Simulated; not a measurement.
# TeWSe (2H monolayer (Janus)): G0W0 under other settings

A base run on TeWSe (2H monolayer (Janus)), then changed inputs.

Main program and level: unnamed code; G0W0 on PBEsol, plane waves, PAW; PAW set soft_1.

Report form: the programs' logs are mostly left out.

In doubt: GW ran without a cut-off Coulomb interaction for the vacuum (step 4), so the values of those runs are not to be relied on.

**1. Starting point**

The cell holds 3 atoms: 1 W, 1 Se and 1 Te. Cell: a = 3.381 Å, b = 3.381 Å, c = 30.200 Å, α = 90.0°, β = 90.0°, γ = 120.0°. Vacuum lies along c.

The structure was relaxed with PBEsol. The runs that relaxed it are not among those shown. Spin-orbit coupling is left out unless a step names it. The Coulomb interaction is cut off across the vacuum.

**2. The base run: 3×3×1 mesh, 269 empty bands, screening to 54 eV, PAW set soft_1 files**

Now the one-shot GW correction: screening in the RPA, then the self-energy of the levels asked for. This step takes PAW set soft_1 files.

Contents of input.yaml:

```yaml
crystal:
  lattice:
    - [3.3814410947, 0.0, 0.0]
    - [-1.6907205473, 2.9284138894, 0.0]
    - [0.0, 0.0, 30.2]
  atoms:
    - { symbol: W, position: [0.3333333333, 0.6666666667, 0.5041438532] }
    - { symbol: Se, position: [0.6666666667, 0.3333333333, 0.5577226774] }
    - { symbol: Te, position: [0.6666666667, 0.3333333333, 0.4422773226] }
  periodic: [true, true, false]
kpoints:
  mp_grid: { grid: [3, 3, 1] }
hamiltonian:
  xc: pbesol
  pseudopotentials: { kind: paw, paw: { folder: soft_1 }, xc_functional: pbe }
scf:
  occupations: { method: fixed }
gw:
  n_empty_bands: 269
  ecut_chi: 54.0
  qp_bands: [v2, c2]
  qp_kpoints: band_edges
  screening: { model: contour_deformation }
```

On the command line:

```console
$ dft run input.yaml --threads 4 --pin off --max-ram 17510MiB --backend cpu --events-out ev --progress --plain --runs-dir out
```

Wall time 28 s (4 threads of Arm Neoverse V1, shared host); peak memory 1.7 GiB.

This step gave:

| Property | Result |
| --- | --- |
| bands summed | 292 |
| plane waves in the screening matrix | 241 |
| q-points in the mesh | 9 |
| G0W0 gap on the mesh | 2.002 eV |
| k of the valence top | 0.3333, 0.3333, 0 |
| k of the conduction bottom | 0.3333, 0.3333, 0 |
| starting gap on the mesh | 1.479 eV |
| Z at the valence top | 0.7010 |
| Z at the conduction bottom | 0.6924 |
| least direct G0W0 gap on the computed points | 2.002 eV |

The gap on the mesh goes from 1.48 eV to 2.00 eV, a correction of +0.52 eV. Between the two edge states, bare exchange in place of the xc potential would open the gap by 5.76 eV, and correlation takes back 5.23 eV.

**3. Variant: taller cell**

The cell differs from the one that the last finished run ended in (c 30.200 → 42.200 Å).

input.yaml, the sections that differ from step 2:

```yaml
crystal:
  lattice:
    - [3.3814410947, 0.0, 0.0]
    - [-1.6907205473, 2.9284138894, 0.0]
    - [0.0, 0.0, 42.2]
  atoms:
    - { symbol: W, position: [0.3333333333, 0.6666666667, 0.5029655063] }
    - { symbol: Se, position: [0.6666666667, 0.3333333333, 0.5413086459] }
    - { symbol: Te, position: [0.6666666667, 0.3333333333, 0.4586913541] }
  periodic: [true, true, false]
gw:
  n_empty_bands: 376
  ecut_chi: 54.0
  qp_bands: [v2, c2]
  qp_kpoints: band_edges
  screening: { model: contour_deformation }
# kpoints, hamiltonian, scf: as in step 2
```

The job ended after 62 s (4 threads; peak memory 2.9 GiB; 3.9 min of CPU time).

The G0W0 gap on the mesh is 2.000 eV.

Against the base:

```
        setting  base  variant
    empty bands   269      376
cell height (Å)  30.2     42.2
```

```
                                    quantity  variant   base
                    starting gap on the mesh    1.479  1.479
                        G0W0 gap on the mesh    2.000  2.002
least direct G0W0 gap on the computed points    2.000  2.002
                        Z at the valence top    0.701  0.701
                  Z at the conduction bottom    0.692  0.692
```

**4. Variant: repeated sheets, Coulomb interaction not cut**

The cell differs from the one that the last finished run ended in (c 42.200 → 27.500 Å).

input.yaml, the sections that differ from step 3:

```yaml
crystal:
  lattice:
    - [3.3814410947, 0.0, 0.0]
    - [-1.6907205473, 2.9284138894, 0.0]
    - [0.0, 0.0, 27.5]
  atoms:
    - { symbol: W, position: [0.3333333333, 0.6666666667, 0.5045507043] }
    - { symbol: Se, position: [0.6666666667, 0.3333333333, 0.5633899949] }
    - { symbol: Te, position: [0.6666666667, 0.3333333333, 0.4366100051] }
  periodic: [true, true, true]
gw:
  n_empty_bands: 245
  ecut_chi: 54.0
  qp_bands: [v2, c2]
  qp_kpoints: band_edges
  screening: { model: contour_deformation }
# kpoints, hamiltonian, scf: as in step 3
```

Wall time 18 s (4 threads); peak memory 1.5 GiB.

Against the base:

```
        setting               base  variant
    empty bands                269      245
cell height (Å)               30.2     27.5
Coulomb cut-off  across the vacuum     none
```

```
                                    quantity  variant   base
                    starting gap on the mesh    1.478  1.479
                        G0W0 gap on the mesh    1.985  2.002
least direct G0W0 gap on the computed points    1.985  2.002
                        Z at the valence top    0.702  0.701
                  Z at the conduction bottom    0.694  0.692
```

**5. Summary of results**

```
base                                         : 2.00 eV, 28 s
taller cell                                  : 2.00 eV, 62 s
repeated sheets, Coulomb interaction not cut : 1.99 eV, 18 s
```

**Reading.** Taller cell: the gap moves by −0.002 eV and the time by a factor of 2.2. The variant differs from the base in empty bands and cell height together, so the change can't be laid to one of them. Repeated sheets, Coulomb interaction not cut: the gap moves by −0.02 eV; such settings are too crude to quote. The variant differs from the base in empty bands, cell height and Coulomb cut-off together, so the change can't be laid to one of them. All runs here use a coarse mesh and modest cutoffs; they test settings and are not final values. Mesh or cutoff lie under what a gap needs, so these runs test behaviour and cost; their gaps are not to be quoted. The mesh in the plane is coarse for a sheet; gap and any exciton binding can still move on denser ones. The many-body steps are scalar-relativistic: spin-orbit coupling is not in them.

[Paths, hosts, dates, memory and timing lines, banners, echoed tables and standing remarks are left out of the program output.]

[Logs are printed without paths, hosts, clocks, repeated set-up lines and the standing remarks that a program may print on its own settings, such as how far it seeks lower states.]

[Runs of the session that timed out or met a known fault of the program may be left out.]

[Cells called generated may have been cut or substituted from an entry of the Crystallography Open Database or the Materials Project.]

[Hosts, paths, dates, database ids (printed as entryN), source tags and the programs' standing remarks are cut or masked in the printed files.]
